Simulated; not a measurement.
# Preparing Be3N2 (P6_3/mmc) as a host crystal, part 3 of 5

Before any defect goes in: Be3N2 (P6_3/mmc) at rest, and how it screens a charge.

Plane-wave PAW DFT, PBEsol; relaxation of the host's cell and atoms (the session's first sound run).

So far. Step 3 (Dielectric tensors of the host): The principal values of the electronic dielectric tensor are 4.54, 4.54 and 5.47. The principal values of the static dielectric tensor are 11.71, 11.71 and 32.82.

## Step 6: Defect free supercell relaxed from its symmetric sites

This cell, the one that will hold the defects, is built from the relaxed host. Its coarser k-points can move the atoms a little, so it is relaxed from the symmetric sites, as the reference for the test of stability.

This step: plane-wave PAW DFT, PBEsol; relaxation of the defect-free supercell from its symmetric sites.

pristine.symmetric/input.yaml reads:

```yaml
crystal:
  lattice:
    - [8.5118833649, 4.9143381521, 0.0]
    - [-8.5118833649, 4.9143381521, 0.0]
    - [0.0, 0.0, 9.7100566441]
  atoms:
    - { symbol: Be, position: [0.0, 0.3333333334, 0.0782469582] }
    - { symbol: Be, position: [0.1666666666, 0.1666666666, 0.0782469582] }
    - { symbol: Be, position: [0.3333333334, 0.0, 0.0782469582] }
    - { symbol: Be, position: [0.0, 0.1666666666, 0.5782469582] }
    - { symbol: Be, position: [0.1666666666, 0.0, 0.5782469582] }
    - { symbol: Be, position: [0.3333333334, 0.3333333334, 0.5782469582] }
    - { symbol: Be, position: [0.0, 0.1666666666, 0.9217530418] }
    - { symbol: Be, position: [0.1666666666, 0.0, 0.9217530418] }
    - { symbol: Be, position: [0.3333333334, 0.3333333334, 0.9217530418] }
    - { symbol: Be, position: [0.0, 0.3333333334, 0.4217530418] }
    - { symbol: Be, position: [0.1666666666, 0.1666666666, 0.4217530418] }
    - { symbol: Be, position: [0.3333333334, 0.0, 0.4217530418] }
    - { symbol: Be, position: [0.0, 0.0, 0.25] }
    - { symbol: Be, position: [0.1666666666, 0.3333333334, 0.25] }
    - { symbol: Be, position: [0.3333333334, 0.1666666666, 0.25] }
    - { symbol: Be, position: [0.0, 0.0, 0.75] }
    - { symbol: Be, position: [0.1666666666, 0.3333333334, 0.75] }
    - { symbol: Be, position: [0.3333333334, 0.1666666666, 0.75] }
    - { symbol: "N", position: [0.0, 0.0, 0.0] }
    - { symbol: "N", position: [0.1666666666, 0.3333333334, 0.0] }
    - { symbol: "N", position: [0.3333333334, 0.1666666666, 0.0] }
    - { symbol: "N", position: [0.0, 0.0, 0.5] }
    - { symbol: "N", position: [0.1666666666, 0.3333333334, 0.5] }
    - { symbol: "N", position: [0.3333333334, 0.1666666666, 0.5] }
    - { symbol: "N", position: [0.0, 0.3333333334, 0.25] }
    - { symbol: "N", position: [0.1666666666, 0.1666666666, 0.25] }
    - { symbol: "N", position: [0.3333333334, 0.0, 0.25] }
    - { symbol: "N", position: [0.0, 0.1666666666, 0.75] }
    - { symbol: "N", position: [0.1666666666, 0.0, 0.75] }
    - { symbol: "N", position: [0.3333333334, 0.3333333334, 0.75] }
    - { symbol: Be, position: [0.0, 0.8333333333, 0.0782469582] }
    - { symbol: Be, position: [0.1666666666, 0.6666666666, 0.0782469582] }
    - { symbol: Be, position: [0.3333333334, 0.5, 0.0782469582] }
    - { symbol: Be, position: [0.0, 0.6666666666, 0.5782469582] }
    - { symbol: Be, position: [0.1666666666, 0.5, 0.5782469582] }
    - { symbol: Be, position: [0.3333333334, 0.8333333333, 0.5782469582] }
    - { symbol: Be, position: [0.0, 0.6666666666, 0.9217530418] }
    - { symbol: Be, position: [0.1666666666, 0.5, 0.9217530418] }
    - { symbol: Be, position: [0.3333333334, 0.8333333333, 0.9217530418] }
    - { symbol: Be, position: [0.0, 0.8333333333, 0.4217530418] }
    - { symbol: Be, position: [0.1666666666, 0.6666666666, 0.4217530418] }
    - { symbol: Be, position: [0.3333333334, 0.5, 0.4217530418] }
    - { symbol: Be, position: [0.0, 0.5, 0.25] }
    - { symbol: Be, position: [0.1666666666, 0.8333333333, 0.25] }
    - { symbol: Be, position: [0.3333333334, 0.6666666666, 0.25] }
    - { symbol: Be, position: [0.0, 0.5, 0.75] }
    - { symbol: Be, position: [0.1666666666, 0.8333333333, 0.75] }
    - { symbol: Be, position: [0.3333333334, 0.6666666666, 0.75] }
    - { symbol: "N", position: [0.0, 0.5, 0.0] }
    - { symbol: "N", position: [0.1666666666, 0.8333333333, 0.0] }
    - { symbol: "N", position: [0.3333333334, 0.6666666666, 0.0] }
    - { symbol: "N", position: [0.0, 0.5, 0.5] }
    - { symbol: "N", position: [0.1666666666, 0.8333333333, 0.5] }
    - { symbol: "N", position: [0.3333333334, 0.6666666666, 0.5] }
    - { symbol: "N", position: [0.0, 0.8333333333, 0.25] }
    - { symbol: "N", position: [0.1666666666, 0.6666666666, 0.25] }
    - { symbol: "N", position: [0.3333333334, 0.5, 0.25] }
    - { symbol: "N", position: [0.0, 0.6666666666, 0.75] }
    - { symbol: "N", position: [0.1666666666, 0.5, 0.75] }
    - { symbol: "N", position: [0.3333333334, 0.8333333333, 0.75] }
    - { symbol: Be, position: [0.5, 0.3333333334, 0.0782469582] }
    - { symbol: Be, position: [0.6666666666, 0.1666666666, 0.0782469582] }
    - { symbol: Be, position: [0.8333333333, 0.0, 0.0782469582] }
    - { symbol: Be, position: [0.5, 0.1666666666, 0.5782469582] }
    - { symbol: Be, position: [0.6666666666, 0.0, 0.5782469582] }
    - { symbol: Be, position: [0.8333333333, 0.3333333334, 0.5782469582] }
    - { symbol: Be, position: [0.5, 0.1666666666, 0.9217530418] }
    - { symbol: Be, position: [0.6666666666, 0.0, 0.9217530418] }
    - { symbol: Be, position: [0.8333333333, 0.3333333334, 0.9217530418] }
    - { symbol: Be, position: [0.5, 0.3333333334, 0.4217530418] }
    - { symbol: Be, position: [0.6666666666, 0.1666666666, 0.4217530418] }
    - { symbol: Be, position: [0.8333333333, 0.0, 0.4217530418] }
    - { symbol: Be, position: [0.5, 0.0, 0.25] }
    - { symbol: Be, position: [0.6666666666, 0.3333333334, 0.25] }
    - { symbol: Be, position: [0.8333333333, 0.1666666666, 0.25] }
    - { symbol: Be, position: [0.5, 0.0, 0.75] }
    - { symbol: Be, position: [0.6666666666, 0.3333333334, 0.75] }
    - { symbol: Be, position: [0.8333333333, 0.1666666666, 0.75] }
    - { symbol: "N", position: [0.5, 0.0, 0.0] }
    - { symbol: "N", position: [0.6666666666, 0.3333333334, 0.0] }
    - { symbol: "N", position: [0.8333333333, 0.1666666666, 0.0] }
    - { symbol: "N", position: [0.5, 0.0, 0.5] }
    - { symbol: "N", position: [0.6666666666, 0.3333333334, 0.5] }
    - { symbol: "N", position: [0.8333333333, 0.1666666666, 0.5] }
    - { symbol: "N", position: [0.5, 0.3333333334, 0.25] }
    - { symbol: "N", position: [0.6666666666, 0.1666666666, 0.25] }
    - { symbol: "N", position: [0.8333333333, 0.0, 0.25] }
    - { symbol: "N", position: [0.5, 0.1666666666, 0.75] }
    - { symbol: "N", position: [0.6666666666, 0.0, 0.75] }
    - { symbol: "N", position: [0.8333333333, 0.3333333334, 0.75] }
    - { symbol: Be, position: [0.5, 0.8333333333, 0.0782469582] }
    - { symbol: Be, position: [0.6666666666, 0.6666666666, 0.0782469582] }
    - { symbol: Be, position: [0.8333333333, 0.5, 0.0782469582] }
    - { symbol: Be, position: [0.5, 0.6666666666, 0.5782469582] }
    - { symbol: Be, position: [0.6666666666, 0.5, 0.5782469582] }
    - { symbol: Be, position: [0.8333333333, 0.8333333333, 0.5782469582] }
    - { symbol: Be, position: [0.5, 0.6666666666, 0.9217530418] }
    - { symbol: Be, position: [0.6666666666, 0.5, 0.9217530418] }
    - { symbol: Be, position: [0.8333333333, 0.8333333333, 0.9217530418] }
    - { symbol: Be, position: [0.5, 0.8333333333, 0.4217530418] }
    - { symbol: Be, position: [0.6666666666, 0.6666666666, 0.4217530418] }
    - { symbol: Be, position: [0.8333333333, 0.5, 0.4217530418] }
    - { symbol: Be, position: [0.5, 0.5, 0.25] }
    - { symbol: Be, position: [0.6666666666, 0.8333333333, 0.25] }
    - { symbol: Be, position: [0.8333333333, 0.6666666666, 0.25] }
    - { symbol: Be, position: [0.5, 0.5, 0.75] }
    - { symbol: Be, position: [0.6666666666, 0.8333333333, 0.75] }
    - { symbol: Be, position: [0.8333333333, 0.6666666666, 0.75] }
    - { symbol: "N", position: [0.5, 0.5, 0.0] }
    - { symbol: "N", position: [0.6666666666, 0.8333333333, 0.0] }
    - { symbol: "N", position: [0.8333333333, 0.6666666666, 0.0] }
    - { symbol: "N", position: [0.5, 0.5, 0.5] }
    - { symbol: "N", position: [0.6666666666, 0.8333333333, 0.5] }
    - { symbol: "N", position: [0.8333333333, 0.6666666666, 0.5] }
    - { symbol: "N", position: [0.5, 0.8333333333, 0.25] }
    - { symbol: "N", position: [0.6666666666, 0.6666666666, 0.25] }
    - { symbol: "N", position: [0.8333333333, 0.5, 0.25] }
    - { symbol: "N", position: [0.5, 0.6666666666, 0.75] }
    - { symbol: "N", position: [0.6666666666, 0.5, 0.75] }
    - { symbol: "N", position: [0.8333333333, 0.8333333333, 0.75] }
basis:
  ecutwfc: 420
  xc_grid: 2
hamiltonian:
  xc: pbesol
kpoints:
  mp_grid: { grid: [1, 1, 1], shift: [0.25, 0.25, 0.25] }
scf:
  occupations: { method: fermi_dirac, width: 0.01 }
  max_iter: 80
output:
  forces: true
relax:
  f_tol: 0.01
  max_steps: 60
  escape_saddle: false
checkpoint:
  write: "../pristine.symmetric.run"
  compress: false
  write_wavefunctions: false
  write_every: 100000
```

On the command line:

```console
> dft run input.yaml --threads 8 --pin off --max-ram 22609MiB --backend cpu --events-out ev --progress --plain --runs-dir out
```

Numbers of over 12 decimals in the logs are rounded to 6 here.

Output:

```text
[...]
Crystal: 120 atoms, lattice volume = 812.349 Å³
Basis set: ecut = 420 eV, 15933 PW (Γ), exchange–correlation on 144×144×144 points (8 copies of the dense FFT grid, shifted against one another)
Bands: 312, of which v1, the nominal top of the filled ones, is band 192 counted from 1 (191 counted from 0)
Symmetry: 48 space group operations
k-points: 1
[...]
SCF iter   1: F=—  HF=-24806.914462 eV  |F-HF|=—  |Δ(HF+E_count)|=         —  Δρ=8.95e-3  dr2=6.31e-1  ethr=1.77e-3  ⟨swp⟩=9.0  Hψ=1611  notcnv=0  defer=92
[...]
SCF iter   6: F=-24806.726756 eV  HF=-24806.726756 eV  |F-HF|=9.64e-8  |Δ(HF+E_count)|=   9.38e-7  Δρ=4.18e-6  dr2=1.50e-7  ethr=6.51e-10  ⟨swp⟩=3.0  Hψ=700  notcnv=0
SCF 1 converged in 6 iterations: F = -24806.726756 eV  dr2 = 1.50e-7
[...]
relax step   1: F+E_penalty+E_count = -24806.72675629 eV  Δ(F+E_penalty+E_count) = +0.000e0 eV  max|allowed force component| = 4.919e-3 eV/Å  Δτ_max = 0.0000 Å  (6 SCF iters, dr2 threshold 2.50e-6 eV, accepted)
[...]
SCF iter   6: F=-24806.726756 eV  HF=-24806.726756 eV  |F-HF|=3.64e-12  |Δ(HF+E_count)|=  2.18e-11  Δρ=7.73e-8  dr2=2.76e-11  ethr=1.00e-12  ⟨swp⟩=1.0  Hψ=517  notcnv=0
SCF 2 converged in 6 iterations: F = -24806.726756 eV  dr2 = 2.76e-11
relax step   2: F+E_penalty+E_count = -24806.72675636 eV  Δ(F+E_penalty+E_count) = -6.504e-8 eV  max|allowed force component| = 4.920e-3 eV/Å  Δτ_max = 0.0000 Å  (6 SCF iters, accepted)
SCF converged after 6 iterations
Free energy (F): -24806.726756 eV
[...]
Internal energy: -24806.726756 eV  (E = F + TS)
E sigma→0 (E₀):  -24806.726756 eV
Fermi energy:    9.968194 eV
[...]
--- Forces (eV/Å), atoms counted from 1 ---
  atom   1  Be     0.00000000     0.00491985     0.00451699
  atom   2  Be     0.00000000     0.00491985     0.00451699
  atom   3  Be     0.00000000     0.00491985     0.00451699
  atom   4  Be     0.00000000    -0.00231966     0.00294096
  atom   5  Be    -0.00000000    -0.00231966     0.00294096
  atom   6  Be    -0.00000000    -0.00231966     0.00294096
  atom   7  Be     0.00000000    -0.00491985    -0.00451699
  atom   8  Be    -0.00000000    -0.00491985    -0.00451699
  atom   9  Be     0.00000000    -0.00491985    -0.00451699
  atom  10  Be    -0.00000000     0.00231966    -0.00294096
  atom  11  Be     0.00000000     0.00231966    -0.00294096
  atom  12  Be    -0.00000000     0.00231966    -0.00294096
  atom  13  Be     0.00000000    -0.00283139     0.00084878
  atom  14  Be     0.00000000    -0.00283139     0.00084878
  atom  15  Be     0.00000000    -0.00283139     0.00084878
  atom  16  Be    -0.00000000     0.00283139    -0.00084878
  atom  17  Be    -0.00000000     0.00283139    -0.00084878
  atom  18  Be     0.00000000     0.00283139    -0.00084878
  atom  19  N      0.00000000     0.00000000     0.00000000
  atom  20  N      0.00000000     0.00000000    -0.00000000
  atom  21  N     -0.00000000    -0.00000000    -0.00000000
  atom  22  N      0.00000000     0.00000000    -0.00000000
  atom  23  N     -0.00000000    -0.00000000     0.00000000
  atom  24  N     -0.00000000    -0.00000000     0.00000000
  atom  25  N     -0.00000000     0.00402077    -0.00478472
  atom  26  N      0.00000000     0.00402077    -0.00478472
  atom  27  N      0.00000000     0.00402077    -0.00478472
  atom  28  N     -0.00000000    -0.00402077     0.00478472
  atom  29  N     -0.00000000    -0.00402077     0.00478472
  atom  30  N      0.00000000    -0.00402077     0.00478472
  atom  31  Be     0.00000000     0.00491985     0.00451699
  atom  32  Be     0.00000000     0.00491985     0.00451699
  atom  33  Be     0.00000000     0.00491985     0.00451699
  atom  34  Be     0.00000000    -0.00231966     0.00294096
  atom  35  Be     0.00000000    -0.00231966     0.00294096
  atom  36  Be     0.00000000    -0.00231966     0.00294096
  atom  37  Be     0.00000000    -0.00491985    -0.00451699
  atom  38  Be     0.00000000    -0.00491985    -0.00451699
  atom  39  Be    -0.00000000    -0.00491985    -0.00451699
  atom  40  Be    -0.00000000     0.00231966    -0.00294096
[...]
atom 109  N     -0.00000000     0.00000000     0.00000000
  atom 110  N      0.00000000    -0.00000000    -0.00000000
  atom 111  N      0.00000000     0.00000000    -0.00000000
  atom 112  N     -0.00000000     0.00000000     0.00000000
  atom 113  N      0.00000000     0.00000000     0.00000000
  atom 114  N      0.00000000     0.00000000    -0.00000000
  atom 115  N     -0.00000000     0.00402077    -0.00478472
  atom 116  N      0.00000000     0.00402077    -0.00478472
  atom 117  N     -0.00000000     0.00402077    -0.00478472
  atom 118  N      0.00000000    -0.00402077     0.00478472
  atom 119  N     -0.00000000    -0.00402077     0.00478472
  atom 120  N     -0.00000000    -0.00402077     0.00478472
  max |Σ_I F_I| component: 1.13e-17 eV/Å
--- Relaxed structure (2 steps of the walk, 2 accepted, 0 SCFs on fresh bases) ---
  F+E_penalty+E_count = -24806.72675636 eV   max|allowed force component| = 4.920e-3 eV/Å
  atoms:
    - { symbol: Be, position: [0.0, 0.333333, 0.0782469582] }
    - { symbol: Be, position: [0.166667, 0.166667, 0.0782469582] }
    - { symbol: Be, position: [0.333333, -2.7755575615628914e-17, 0.0782469582] }
    - { symbol: Be, position: [-4.163336342344337e-17, 0.166667, 0.5782469582] }
    - { symbol: Be, position: [0.166667, -4.163336342344337e-17, 0.5782469582] }
    - { symbol: Be, position: [0.333333, 0.333333, 0.5782469582] }
    - { symbol: Be, position: [-4.163336342344337e-17, 0.166667, 0.9217530418] }
    - { symbol: Be, position: [0.166667, -4.163336342344337e-17, 0.9217530418] }
    - { symbol: Be, position: [0.333333, 0.333333, 0.9217530418] }
    - { symbol: Be, position: [0.0, 0.333333, 0.421753] }
    - { symbol: Be, position: [0.166667, 0.166667, 0.421753] }
    - { symbol: Be, position: [0.333333, -2.7755575615628914e-17, 0.421753] }
    - { symbol: Be, position: [-2.537836196503983e-17, -3.617219692631428e-17, 0.25] }
    - { symbol: Be, position: [0.166667, 0.333333, 0.25] }
    - { symbol: Be, position: [0.333333, 0.166667, 0.25] }
    - { symbol: Be, position: [-2.537836196503983e-17, -3.617219692631428e-17, 0.75] }
    - { symbol: Be, position: [0.166667, 0.333333, 0.75] }
    - { symbol: Be, position: [0.333333, 0.166667, 0.75] }
    - { symbol: N, position: [-2.537836196503983e-17, -3.617219692631428e-17, 0.0] }
    - { symbol: N, position: [0.166667, 0.333333, 0.0] }
    - { symbol: N, position: [0.333333, 0.166667, 0.0] }
    - { symbol: N, position: [-2.537836196503983e-17, -3.617219692631428e-17, 0.5] }
    - { symbol: N, position: [0.166667, 0.333333, 0.5] }
    - { symbol: N, position: [0.333333, 0.166667, 0.5] }
    - { symbol: N, position: [0.0, 0.333333, 0.25] }
    - { symbol: N, position: [0.166667, 0.166667, 0.25] }
    - { symbol: N, position: [0.333333, -2.7755575615628914e-17, 0.25] }
    - { symbol: N, position: [-4.163336342344337e-17, 0.166667, 0.75] }
    - { symbol: N, position: [0.166667, -4.163336342344337e-17, 0.75] }
    - { symbol: N, position: [0.333333, 0.333333, 0.75] }
    - { symbol: Be, position: [0.0, 0.833333, 0.0782469582] }
    - { symbol: Be, position: [0.166667, 0.666667, 0.0782469582] }
    - { symbol: Be, position: [0.333333, 0.500000, 0.0782469582] }
    - { symbol: Be, position: [0.0, 0.666667, 0.5782469582] }
    - { symbol: Be, position: [0.166667, 0.500000, 0.5782469582] }
    - { symbol: Be, position: [0.333333, 0.833333, 0.5782469582] }
    - { symbol: Be, position: [0.0, 0.666667, 0.9217530418] }
    - { symbol: Be, position: [0.166667, 0.500000, 0.9217530418] }
    - { symbol: Be, position: [0.333333, 0.833333, 0.9217530418] }
    - { symbol: Be, position: [0.0, 0.833333, 0.421753] }
    - { symbol: Be, position: [0.166667, 0.666667, 0.421753] }
    - { symbol: Be, position: [0.333333, 0.500000, 0.421753] }
    - { symbol: Be, position: [2.7755575615628914e-17, 0.500000, 0.25] }
    - { symbol: Be, position: [0.166667, 0.833333, 0.25] }
    - { symbol: Be, position: [0.333333, 0.666667, 0.25] }
    - { symbol: Be, position: [2.7755575615628914e-17, 0.500000, 0.75] }
    - { symbol: Be, position: [0.166667, 0.833333, 0.75] }
    - { symbol: Be, position: [0.333333, 0.666667, 0.75] }
    - { symbol: N, position: [2.7755575615628914e-17, 0.500000, 0.0] }
    - { symbol: N, position: [0.166667, 0.833333, 0.0] }
    - { symbol: N, position: [0.333333, 0.666667, 0.0] }
    - { symbol: N, position: [2.7755575615628914e-17, 0.500000, 0.5] }
    - { symbol: N, position: [0.166667, 0.833333, 0.5] }
    - { symbol: N, position: [0.333333, 0.666667, 0.5] }
    - { symbol: N, position: [0.0, 0.833333, 0.25] }
    - { symbol: N, position: [0.166667, 0.666667, 0.25] }
    - { symbol: N, position: [0.333333, 0.500000, 0.25] }
    - { symbol: N, position: [0.0, 0.666667, 0.75] }
    - { symbol: N, position: [0.166667, 0.500000, 0.75] }
    - { symbol: N, position: [0.333333, 0.833333, 0.75] }
    - { symbol: Be, position: [0.5, 0.333333, 0.0782469582] }
    - { symbol: Be, position: [0.666667, 0.166667, 0.0782469582] }
    - { symbol: Be, position: [0.833333, 0.0, 0.0782469582] }
    - { symbol: Be, position: [0.5, 0.166667, 0.5782469582] }
[...]
- { symbol: N, position: [0.5, 0.0, 0.0] }
    - { symbol: N, position: [0.666667, 0.333333, 0.0] }
    - { symbol: N, position: [0.833333, 0.166667, 0.0] }
    - { symbol: N, position: [0.5, 0.0, 0.5] }
    - { symbol: N, position: [0.666667, 0.333333, 0.5] }
    - { symbol: N, position: [0.833333, 0.166667, 0.5] }
    - { symbol: N, position: [0.5, 0.333333, 0.25] }
    - { symbol: N, position: [0.666667, 0.166667, 0.25] }
    - { symbol: N, position: [0.833333, 0.0, 0.25] }
    - { symbol: N, position: [0.5, 0.166667, 0.75] }
    - { symbol: N, position: [0.666667, 0.0, 0.75] }
    - { symbol: N, position: [0.833333, 0.333333, 0.75] }
[...]
- { symbol: Be, position: [0.5, 0.666667, 0.9217530418] }
    - { symbol: Be, position: [0.666667, 0.5, 0.9217530418] }
    - { symbol: Be, position: [0.833333, 0.833333, 0.9217530418] }
    - { symbol: Be, position: [0.5, 0.833333, 0.421753] }
    - { symbol: Be, position: [0.666667, 0.666667, 0.421753] }
    - { symbol: Be, position: [0.833333, 0.5, 0.421753] }
    - { symbol: Be, position: [0.5, 0.500000, 0.25] }
    - { symbol: Be, position: [0.666667, 0.833333, 0.25] }
    - { symbol: Be, position: [0.833333, 0.666667, 0.25] }
    - { symbol: Be, position: [0.5, 0.500000, 0.75] }
    - { symbol: Be, position: [0.666667, 0.833333, 0.75] }
    - { symbol: Be, position: [0.833333, 0.666667, 0.75] }
    - { symbol: N, position: [0.5, 0.500000, 0.0] }
    - { symbol: N, position: [0.666667, 0.833333, 0.0] }
    - { symbol: N, position: [0.833333, 0.666667, 0.0] }
    - { symbol: N, position: [0.5, 0.500000, 0.5] }
    - { symbol: N, position: [0.666667, 0.833333, 0.5] }
    - { symbol: N, position: [0.833333, 0.666667, 0.5] }
    - { symbol: N, position: [0.5, 0.833333, 0.25] }
    - { symbol: N, position: [0.666667, 0.666667, 0.25] }
    - { symbol: N, position: [0.833333, 0.5, 0.25] }
    - { symbol: N, position: [0.5, 0.666667, 0.75] }
    - { symbol: N, position: [0.666667, 0.5, 0.75] }
    - { symbol: N, position: [0.833333, 0.833333, 0.75] }
```

Wall time 6.2 s (8 threads of Arm Neoverse V2, shared host); peak memory 1.7 GiB; 42 s of CPU time.

No atom moved by 0.005 Å in the relaxation.

(Continued in part 4 of 5.)

[Logs are printed without paths, hosts, clocks, repeated set-up lines and the standing remarks that a program may print on its own settings, such as how far it seeks lower states.]

[Hosts, paths, dates, database ids (printed as entryN), source tags and the programs' standing remarks are cut or masked in the printed files.]

[Runs of the host that timed out are not shown.]

[For some hosts the program warned that the k-mesh of the response run may be too coarse for force constants and the static dielectric constant; such warnings are not always shown.]
